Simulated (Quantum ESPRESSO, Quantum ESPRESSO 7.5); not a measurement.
# SrTiO3, cubic perovskite type, strained in the (001) plane, stepped through biaxial strain in the plane

What law, if any, do the results for SrTiO3, cubic perovskite type, strained in the (001) plane follow against biaxial strain in the plane?

Main program and level: Quantum ESPRESSO 7.5; plane-wave DFT, PBE, GBRV ultrasoft pseudopotentials.

This is a report of a sequence of runs, with most program output left out.

**1. The starting structure**

The structure is cubic, space group Pm-3m (No. 221). Conventional cell: a = 3.940 Å, b = 3.940 Å, c = 3.940 Å, α = 90.00°, β = 90.00°, γ = 90.00°. Sr has 12 O at 2.79 Å nearest. O has 2 Ti at 1.97 Å and 4 Sr at 2.79 Å nearest. Ti has 6 O at 1.97 Å nearest. Farther neighbours and most contacts between anions are not listed.

As a file:

```cif
data_structure
_symmetry_space_group_name_H-M 'Pm-3m'
_symmetry_Int_Tables_number 221
_cell_length_a 3.9400
_cell_length_b 3.9400
_cell_length_c 3.9400
_cell_angle_alpha 90.000
_cell_angle_beta 90.000
_cell_angle_gamma 90.000
_cell_volume 61.16
loop_
_atom_site_label
_atom_site_type_symbol
_atom_site_symmetry_multiplicity
_atom_site_Wyckoff_symbol
_atom_site_fract_x
_atom_site_fract_y
_atom_site_fract_z
_atom_site_occupancy
Sr1 Sr 1 a 0.00000 0.00000 0.00000 1
O1 O 3 c 0.50000 0.50000 0.00000 1
Ti1 Ti 1 b 0.50000 0.50000 0.50000 1
```

Set-up: The cubic cell is relaxed first; each member is held at its strain in the plane while the axis along [001] relaxes. pwcond (ikind = 0) gives the complex bands along [001] at three points across. Fixed occupations.

Members -2, -1, 0, 1 and 2 took the same steps and show in the table alone.

**2. Relaxing cell and ions of the reference**

The bulk crystal is relaxed in cell and atoms; the members are built on its lattice constants.

ref.vc.in reads:

```
&control
  prefix = 'ref.vc'
  outdir = './out'
  pseudo_dir = './pseudo'
  nstep = 40
  forc_conv_thr = 0.001
  calculation = 'vc-relax'
/
&system
  ibrav = 0
  nat = 5
  ntyp = 3
  ecutwfc = 50
  ecutrho = 250
  occupations = 'fixed'
/
&electrons
  conv_thr = 1e-10
  mixing_beta = 0.6
  electron_maxstep = 120
/
&ions
/
&cell
  press_conv_thr = 0.2
/
ATOMIC_SPECIES
  Sr  87.6200  sr_pbe_v1.uspp.F.UPF
  O   15.9990  o_pbe_v1.2.uspp.F.UPF
  Ti  47.8670  ti_pbe_v1.4.uspp.F.UPF
CELL_PARAMETERS angstrom
  3.94000000000000 0.00000000000000 0.00000000000000
  0.00000000000000 3.94000000000000 0.00000000000000
  0.00000000000000 0.00000000000000 3.94000000000000
ATOMIC_POSITIONS crystal
  Sr  0.000000000000 0.000000000000 0.000000000000
  O   0.500000000000 0.500000000000 0.000000000000
  Ti  0.500000000000 0.500000000000 0.500000000000
  O   0.500000000000 0.000000000000 0.500000000000
  O   0.000000000000 0.500000000000 0.500000000000
K_POINTS automatic
  6 6 6 0 0 0
```

Command:

```console
> OMP_NUM_THREADS=1 mpirun -n 4 pw.x -nk 4 -in ref.vc.in > ref.vc.out
```

Run time: 33 s. Hardware: 4 MPI ranks of Intel Xeon at 2.70GHz, shared host; peak memory 0.4 GiB; 2.2 min of CPU time.

Little changed from the start: no atom moved by 0.005 Å and no cell edge by 0.1 %.

 The last row is no step: it is a fresh SCF in the final cell with a new plane-wave basis, +0 meV from the row before.

Numbers from this step:

* free energy: -3905.0361 eV
* valence top, on the run's zero: 9.722 eV

**3. Variable-cell relaxation, -4 %**

What the set-up leaves free in this member is relaxed.

m0.relax.in is the input of step 2 with these lines changed:

```diff
@@ -1,3 +1,3 @@
 &control
-  prefix = 'ref.vc'
+  prefix = 'm0.relax'
   outdir = './out'
@@ -24,3 +24,4 @@
 &cell
-  press_conv_thr = 0.2
+  cell_dofree = 'z'
+  press_conv_thr = 0.3
 /
@@ -31,5 +32,5 @@
 CELL_PARAMETERS angstrom
-  3.94000000000000 0.00000000000000 0.00000000000000
-  0.00000000000000 3.94000000000000 0.00000000000000
-  0.00000000000000 0.00000000000000 3.94000000000000
+  3.77935072320000 0.00000000000000 0.00000000000000
+  0.00000000000000 3.77935072320000 0.00000000000000
+  0.00000000000000 0.00000000000000 3.93682367000000
 ATOMIC_POSITIONS crystal
```

Command:

```console
> OMP_NUM_THREADS=1 mpirun -n 4 pw.x -nk 4 -in m0.relax.in > m0.relax.out
```

Wall time 70 s (4 MPI ranks); peak memory 0.4 GiB.

Step by step:

```
step  energy less that of the first step (eV)  largest force (eV/Å)  volume (Å³)
   1                                   0.0000                0.0000        56.23
   2                                  -0.0350                0.0000        57.11
   3                                  -0.0434                0.0000        57.73
   4                                  -0.0435                0.0000        57.83
   5                                  -0.0435                0.0000        57.83
   6                                  -0.0458                0.0000        57.83
```

```
conventional cell, symmetrised  before  after  change
                         a (Å)   3.779  3.779  -0.0 %
                         b (Å)   3.779  3.779  -0.0 %
                         c (Å)   3.937  4.049  +2.8 %
              volume (Å³/atom)   11.25  11.57  +2.8 %
```

The relaxed structure:

```cif
data_structure
_symmetry_space_group_name_H-M 'P 1'
_symmetry_Int_Tables_number 1
_cell_length_a 3.7794
_cell_length_b 3.7794
_cell_length_c 4.0490
_cell_angle_alpha 90.000
_cell_angle_beta 90.000
_cell_angle_gamma 90.000
_cell_volume 57.83
loop_
_atom_site_label
_atom_site_type_symbol
_atom_site_fract_x
_atom_site_fract_y
_atom_site_fract_z
_atom_site_occupancy
Sr1 Sr 0.00000 0.00000 0.00000 1
O2 O 0.50000 0.50000 0.00000 1
Ti3 Ti 0.50000 0.50000 0.50000 1
O4 O 0.50000 0.00000 0.50000 1
O5 O 0.00000 0.50000 0.50000 1
```

 The last row is no step: it is a fresh SCF in the final cell with a new plane-wave basis, -2 meV from the row before.

Numbers from this step:

```
free energy                    : -3904.7857 eV
valence top, on the run's zero : 10.60 eV
```

**4. Ground state, -4 %**

The self-consistent run of this member.

m0.scf.in reads:

```
&control
  prefix = 'm0.scf'
  outdir = './out'
  pseudo_dir = './pseudo'
  calculation = 'scf'
  tprnfor = .true.
/
&system
  ibrav = 0
  nat = 5
  ntyp = 3
  ecutwfc = 40
  ecutrho = 200
  occupations = 'fixed'
  nbnd = 24
/
&electrons
  conv_thr = 1e-09
  mixing_beta = 0.6
  electron_maxstep = 120
/
ATOMIC_SPECIES
  Sr  87.6200  sr_pbe_v1.uspp.F.UPF
  O   15.9990  o_pbe_v1.2.uspp.F.UPF
  Ti  47.8670  ti_pbe_v1.4.uspp.F.UPF
CELL_PARAMETERS angstrom
  3.77935072300000 0.00000000000000 0.00000000000000
  0.00000000000000 3.77935072300000 0.00000000000000
  0.00000000000000 0.00000000000000 4.04896657600000
ATOMIC_POSITIONS crystal
  Sr  0.000000000000 0.000000000000 0.000000000000
  O   0.500000000000 0.500000000000 0.000000000000
  Ti  0.500000000000 0.500000000000 0.500000000000
  O   0.500000000000 0.000000000000 0.500000000000
  O   0.000000000000 0.500000000000 0.500000000000
K_POINTS automatic
  6 6 6 0 0 0
```

Command:

```console
> OMP_NUM_THREADS=1 mpirun -n 4 pw.x -nk 4 -in m0.scf.in > m0.scf.out
```

The job ended after 10 s (4 MPI ranks; peak memory 0.33 GiB; 38 s of CPU time).

Read from the output:

- free energy: -3904.7703 eV
- conduction bottom, on the run's zero: 12.40 eV
- gap by band count: 1.797 eV

**5. Complex band structure, -4 %**

pwcond with ikind = 0 solves for the decaying states at each energy.

m0.cbs.in reads:

```
&inputcond
  outdir = './out'
  prefixl = 'm0.scf'
  band_file = 'm0.cbs'
  ikind = 0
  ewind = 4.0
  epsproj = 1e-05
  nz1 = 7
  energy0 = 4.5
  denergy = -0.1
/
3
  0.00000000 0.00000000 1.00000000
  0.50000000 0.00000000 1.00000000
  0.50000000 0.50000000 1.00000000
56
```

Command:

```console
> OMP_NUM_THREADS=1 mpirun -n 4 pwcond.x -in m0.cbs.in > m0.cbs.out
```

It took 2.5 min on 4 MPI ranks; peak memory 0.31 GiB; 9.9 min of CPU time.

K across = (0, 0) in the cell's reciprocal vectors; values within 0.0025 1/Å of each other count once, columns are sorted by size at each energy, a dash where no further value was kept. The Im kz of the slowest decaying states by energy, zero at the highest filled level of the SCF mesh:

```
energy (eV)  decay 1 (Å⁻¹)  decay 2 (Å⁻¹)  decay 3 (Å⁻¹)
      -1.00          0.227          0.342          0.519
      -0.90          0.268          0.366           0.41
      -0.70          0.344          0.404          0.572
      -0.60          0.386          0.419          0.576
      -0.40          0.062          0.081          0.445
      -0.30          0.113          0.175          0.455
      -0.10          0.155          0.244          0.472
       0.00          0.171           0.26           0.48
       0.20          0.196          0.277          0.491
       0.30          0.206          0.281          0.496
       0.50          0.223          0.283          0.504
       0.60           0.23          0.281          0.507
       0.80          0.241          0.272          0.511
       0.90          0.246          0.265          0.513
       1.10          0.245          0.254          0.514
       1.20          0.232          0.257          0.515
       1.40          0.198          0.261          0.513
       1.50          0.175          0.263          0.512
       1.70          0.104          0.265          0.509
       1.80          0.265          0.441          0.507
       2.00          0.264          0.501          0.583
       2.10          0.262          0.305          0.498
       2.30          0.258           0.49          0.549
       2.40          0.256          0.486           0.57
       2.60          0.249          0.476          0.562
       2.70          0.244           0.47          0.558
       2.90          0.234          0.457          0.548
       3.00          0.228           0.45          0.543
       3.20          0.213          0.435          0.532
       3.30          0.204          0.426          0.526
       3.50          0.102          0.182          0.407
       3.60          0.163          0.169          0.397
       3.80          0.135           0.24          0.373
       3.90          0.113          0.269           0.36
       4.10          0.019          0.316          0.329
       4.20          0.312          0.336          0.454
       4.40          0.268          0.372          0.431
       4.50          0.239          0.387          0.418
```

K across = (1/2, 0) in the cell's reciprocal vectors; values within 0.0025 1/Å of each other count once, columns are sorted by size at each energy, a dash where no further value was kept. The Im kz of the slowest decaying states by energy, zero at the highest filled level of the SCF mesh:

```
energy (eV)  decay 1 (Å⁻¹)  decay 2 (Å⁻¹)  decay 3 (Å⁻¹)
      -1.00          0.495          0.621          0.647
      -0.80          0.067          0.128          0.535
      -0.60          0.145          0.218          0.568
      -0.40          0.187          0.266          0.597
      -0.20          0.204          0.217          0.295
      -0.10          0.228          0.258          0.305
       0.00          0.239          0.304          0.313
       0.10          0.248           0.32          0.346
       0.30          0.263          0.326          0.423
       0.50          0.275          0.327          0.503
       0.70          0.285          0.322          0.647
       0.90          0.292          0.312          0.658
       1.10          0.296          0.659          0.726
       1.30          0.272          0.301          0.657
       1.50          0.241          0.303          0.654
       1.70          0.195          0.303          0.648
       1.80          0.163          0.303          0.644
       2.00          0.031          0.301          0.635
       2.20          0.297          0.625          0.721
       2.40          0.292          0.612          0.718
       2.60          0.285          0.596          0.715
       2.80          0.276          0.578          0.711
       3.00          0.264          0.556          0.707
       3.20           0.25          0.529          0.703
       3.40          0.233          0.496            0.7
       3.60          0.162          0.211          0.453
       3.70          0.198          0.209          0.425
       3.90          0.165          0.276          0.342
       4.10          0.115          0.224          0.246
       4.30           0.09          0.366          0.402
       4.50          0.282            0.4          0.452
```

K across = (1/2, 1/2) in the cell's reciprocal vectors; values within 0.0025 1/Å of each other count once, columns are sorted by size at each energy, a dash where no further value was kept. The Im kz of the slowest decaying states by energy, zero at the highest filled level of the SCF mesh:

```
energy (eV)  decay 1 (Å⁻¹)  decay 2 (Å⁻¹)  decay 3 (Å⁻¹)
      -1.00          0.244          0.668           1.11
      -0.80          0.265          0.678           1.04
      -0.60          0.281          0.687          0.955
      -0.40          0.295          0.695          0.837
      -0.20          0.024          0.307          0.639
      -0.10          0.139          0.313          0.425
       0.00          0.192          0.317          0.709
       0.10          0.231          0.322          0.517
       0.30           0.29          0.329          0.719
       0.50          0.333          0.725          0.856
       0.70           0.34          0.368           0.73
       0.90          0.343          0.396          0.736
       1.10          0.346           0.42           0.74
       1.30          0.347           0.44          0.745
       1.50          0.347          0.457          0.749
       1.70          0.346          0.472          0.753
       1.80          0.345          0.478          0.755
       2.00          0.343          0.489          0.759
       2.20          0.339          0.499          0.762
       2.40          0.335          0.507          0.766
       2.60          0.329          0.514          0.769
       2.80          0.322          0.519          0.773
       3.00          0.314          0.524           0.75
       3.20          0.304          0.528          0.693
       3.40          0.293          0.531          0.627
       3.60           0.28          0.535          0.545
       3.70          0.272          0.495          0.537
       3.90          0.256           0.36          0.542
       4.10          0.236           0.55          0.676
       4.30          0.213          0.558          0.562
       4.50          0.184          0.367           0.58
```

**6. Relaxing cell and ions, -3 %**

m1.relax.in reads:

```
&control
  prefix = 'm1.relax'
  outdir = './out'
  pseudo_dir = './pseudo'
  nstep = 40
  forc_conv_thr = 0.001
  calculation = 'vc-relax'
/
&system
  ibrav = 0
  nat = 5
  ntyp = 3
  ecutwfc = 50
  ecutrho = 250
  occupations = 'fixed'
/
&electrons
  conv_thr = 1e-10
  mixing_beta = 0.6
  electron_maxstep = 120
/
&ions
/
&cell
  cell_dofree = 'z'
  press_conv_thr = 0.3
/
ATOMIC_SPECIES
  Sr  87.6200  sr_pbe_v1.uspp.F.UPF
  O   15.9990  o_pbe_v1.2.uspp.F.UPF
  Ti  47.8670  ti_pbe_v1.4.uspp.F.UPF
CELL_PARAMETERS angstrom
  3.81871895990000 0.00000000000000 0.00000000000000
  0.00000000000000 3.81871895990000 0.00000000000000
  0.00000000000000 0.00000000000000 3.93682367000000
ATOMIC_POSITIONS crystal
  Sr  0.000000000000 0.000000000000 0.000000000000
  O   0.500000000000 0.500000000000 0.000000000000
  Ti  0.500000000000 0.500000000000 0.500000000000
  O   0.500000000000 0.000000000000 0.500000000000
  O   0.000000000000 0.500000000000 0.500000000000
K_POINTS automatic
  6 6 6 0 0 0
```

Command:

```console
> OMP_NUM_THREADS=1 mpirun -n 4 pw.x -nk 4 -in m1.relax.in > m1.relax.out
```

Elapsed: 57 s, on 4 MPI ranks; peak memory 0.41 GiB.

The steps of the relaxation:

```
step  energy less that of the first step (eV)  largest force (eV/Å)  volume (Å³)
   1                                   0.0000                0.0000        57.41
   2                                  -0.0189                0.0000        58.05
   3                                  -0.0236                0.0000        58.54
   4                                  -0.0237                0.0000        58.60
   5                                  -0.0254                0.0000        58.60
```

```
conventional cell, symmetrised  before  after  change
                         a (Å)   3.819  3.819  +0.0 %
                         b (Å)   3.819  3.819  +0.0 %
                         c (Å)   3.937  4.018  +2.1 %
              volume (Å³/atom)   11.48  11.72  +2.1 %
```

Final coordinates:

```xyz
5
Lattice="3.8187 0.0000 0.0000 0.0000 3.8187 0.0000 0.0000 0.0000 4.0183" Properties=species:S:1:pos:R:3 pbc="T T T"
Sr    0.0000    0.0000    0.0000
O     1.9094    1.9094    0.0000
Ti    1.9094    1.9094    2.0091
O     1.9094    0.0000    2.0091
O     0.0000    1.9094    2.0091
```

 The last row is no step: it is a fresh SCF in the final cell with a new plane-wave basis, -2 meV from the row before.

Read from the output:

| Quantity | Value |
| --- | --- |
| free energy | -3904.8994 eV |
| valence top, on the run's zero | 10.38 eV |

**7. Self-consistent run, -3 %**

m1.scf.in reads:

```
&control
  prefix = 'm1.scf'
  outdir = './out'
  pseudo_dir = './pseudo'
  calculation = 'scf'
  tprnfor = .true.
/
&system
  ibrav = 0
  nat = 5
  ntyp = 3
  ecutwfc = 40
  ecutrho = 200
  occupations = 'fixed'
  nbnd = 24
/
&electrons
  conv_thr = 1e-09
  mixing_beta = 0.6
  electron_maxstep = 120
/
ATOMIC_SPECIES
  Sr  87.6200  sr_pbe_v1.uspp.F.UPF
  O   15.9990  o_pbe_v1.2.uspp.F.UPF
  Ti  47.8670  ti_pbe_v1.4.uspp.F.UPF
CELL_PARAMETERS angstrom
  3.81871896000000 0.00000000000000 0.00000000000000
  0.00000000000000 3.81871896000000 0.00000000000000
  0.00000000000000 0.00000000000000 4.01826772400000
ATOMIC_POSITIONS crystal
  Sr  0.000000000000 0.000000000000 0.000000000000
  O   0.500000000000 0.500000000000 0.000000000000
  Ti  0.500000000000 0.500000000000 0.500000000000
  O   0.500000000000 0.000000000000 0.500000000000
  O   0.000000000000 0.500000000000 0.500000000000
K_POINTS automatic
  6 6 6 0 0 0
```

Command:

```console
> OMP_NUM_THREADS=1 mpirun -n 4 pw.x -nk 4 -in m1.scf.in > m1.scf.out
```

Wall time 9.6 s (4 MPI ranks); peak memory 0.33 GiB; 37 s of CPU time.

Numbers from this step:

* free energy: -3904.8843 eV
* conduction bottom, on the run's zero: 12.19 eV
* gap by band count: 1.811 eV

**8. Complex band structure, -3 %**

m1.cbs.in is the input of step 5 with these lines changed:

```diff
@@ -2,4 +2,4 @@
   outdir = './out'
-  prefixl = 'm0.scf'
-  band_file = 'm0.cbs'
+  prefixl = 'm1.scf'
+  band_file = 'm1.cbs'
   ikind = 0
```

Command:

```console
> OMP_NUM_THREADS=1 mpirun -n 4 pwcond.x -in m1.cbs.in > m1.cbs.out
```

Elapsed: 2.7 min, on 4 MPI ranks; peak memory 0.31 GiB.

K across = (0, 0) in the cell's reciprocal vectors; values within 0.0025 1/Å of each other count once, columns are sorted by size at each energy, a dash where no further value was kept. Table of Im kz of the slowest decaying states by energy, zero at the highest filled level of the SCF mesh:

```
energy (eV)  decay 1 (Å⁻¹)  decay 2 (Å⁻¹)  decay 3 (Å⁻¹)
      -1.00          0.206          0.312           0.53
      -0.90          0.249           0.34          0.425
      -0.70          0.324          0.384          0.556
      -0.60          0.365          0.401          0.561
      -0.40          0.063           0.43          0.453
      -0.30          0.102          0.159          0.441
      -0.10          0.149          0.235          0.461
       0.00          0.166          0.252          0.469
       0.20          0.192          0.271          0.483
       0.30          0.203          0.276          0.488
       0.50          0.221          0.278          0.497
       0.60          0.228          0.276          0.501
       0.80          0.241          0.268          0.506
       0.90          0.246          0.262          0.508
       1.10          0.243          0.254          0.511
       1.20           0.23          0.257          0.511
       1.40          0.198          0.262          0.511
       1.50          0.176          0.264          0.511
       1.70           0.11          0.266          0.508
       1.80          0.037          0.266            0.4
       2.00          0.266          0.502          0.573
       2.10          0.265          0.326          0.499
       2.30          0.261          0.492          0.549
       2.40          0.259          0.488           0.56
       2.60          0.252          0.479          0.552
       2.70          0.248          0.473          0.547
       2.90          0.238          0.462          0.538
       3.00          0.232          0.455          0.532
       3.20          0.218          0.441          0.521
       3.30           0.21          0.433          0.515
       3.50          0.189          0.415          0.502
       3.60          0.124          0.177          0.405
       3.80          0.145          0.216          0.384
       3.90          0.124          0.248          0.371
       4.10          0.056            0.3          0.343
       4.20          0.321          0.326          0.441
       4.40          0.283          0.359          0.417
       4.50          0.245          0.376          0.404
```

(Continued in part 2 of 2.)

[Logs are printed without paths, hosts, clocks, repeated set-up lines and the standing remarks that a program may print on its own settings, such as how far it seeks lower states.]

[Hosts, paths, dates, database ids (printed as entryN), source tags and the programs' standing remarks are cut or masked in the printed files.]

[Maps of the electrostatic potential energy from the unnamed code leave out the sawtooth potential of an applied field or a dipole correction, so their vacuum need not be flat; planar profiles and work functions include it.]
